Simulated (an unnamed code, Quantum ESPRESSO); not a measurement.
## GaN (001), zinc blende: a film clamped to its substrate

A thin film takes the in-plane lattice of its substrate and is free along the normal. How do the free axis and the stress follow the misfit? The strained cell has c along the film normal; unstrained it is a = 3.1534 Å, b = 3.1534 Å, c = 4.4597 Å, α = 90.00°, β = 90.00°, γ = 90.00°, with 4 atoms.

Calculated with Quantum ESPRESSO 7.5, LDA, GBRV 1.5 ultrasoft potentials, cutoff 680 eV, Fermi–Dirac smearing 0.02 eV, k-mesh 9×9×6, no spin polarisation, no spin-orbit coupling.

Relaxed positions at −3 %:

```csv
atom,x,y,z
Ga,0.0000,0.0000,0.0000
Ga,0.5000,0.5000,0.5000
N,0.5000,0.0000,0.7500
N,0.0000,0.5000,0.2500
```

| ε∥ (%) | a (Å) | c (Å) | ε⊥ (%) | σ (GPa, tension positive) |
| --- | --- | --- | --- | --- |
| −3 | 3.0589 | 4.6010 | 3.170 | −9.09 |
| −2 | 3.0904 | 4.5550 | 2.138 | −5.85 |
| −1 | 3.1219 | 4.5077 | 1.078 | −2.82 |
| 1 | 3.1850 | 4.4099 | −1.117 | 2.64 |
| 3 | 3.2481 | 4.3063 | −3.438 | 7.39 |

**Question.** Fit both responses and give the free strain and the stress at +2 %, a row left out above.

Least squares with y = y0 + y1 ε + y2 ε² (ε in %) gives ε⊥ = −0.006 + (−1.1009) ε + (−0.0143) ε² and σ = 0.01 + (2.744) ε + (−0.095) ε² GPa. The linear terms put the ratio of free to applied strain at −1.101 and the biaxial modulus at 274 GPa.

At +2 % the free strain comes out as −2.264 %. The run itself gives −2.262 %, so the estimate misses by 0.002 %; the fitted rows themselves lie up to 0.004 % off the law.

The stress comes out as 5.12 GPa. The run itself gives 5.09 GPa, so the estimate misses by 0.03 GPa; the fitted rows themselves lie up to 0.02 GPa off the law.

For a cubic crystal strained in (001), ε⊥/ε∥ = −R with R = 2C12/C11, the modulus is C11 + C12 − 2C12²/C11 = C11(1 + R/2 − R²/2), so C11 = 291 GPa and C12 = 160 GPa.

The negative ε² term means that the crystal stiffens in compression and softens in tension.

The same fit over all rows at other levels or in other programs gives the strain ratio = −1.088 with PBEsol (Quantum ESPRESSO, GBRV), −1.090 with PBEsol (Quantum ESPRESSO, PseudoDojo) and −1.089 with PBEsol (unnamed code).

Wall times in the study that this comes from, which may hold more runs than are used here (GaN), on shared hosts:

| program | run | level | atoms | k-mesh | cutoff | hardware | runs | wall time |
| --- | --- | --- | --- | --- | --- | --- | --- | --- |
| unnamed code | cell relaxation | PBEsol | 2 | 11×11×11 | 600 eV | 8 threads of Arm Neoverse N1 | 1 | 3.4 s |
| unnamed code | cell relaxation and bands | PBEsol | 4 | 9×9×6 | 600 eV | 8 threads of Arm Neoverse N1 | 7 | 10 to 19 s each |

[Logs are printed without paths, hosts, clocks, repeated set-up lines and the standing remarks that a program may print on its own settings, such as how far it seeks lower states.]
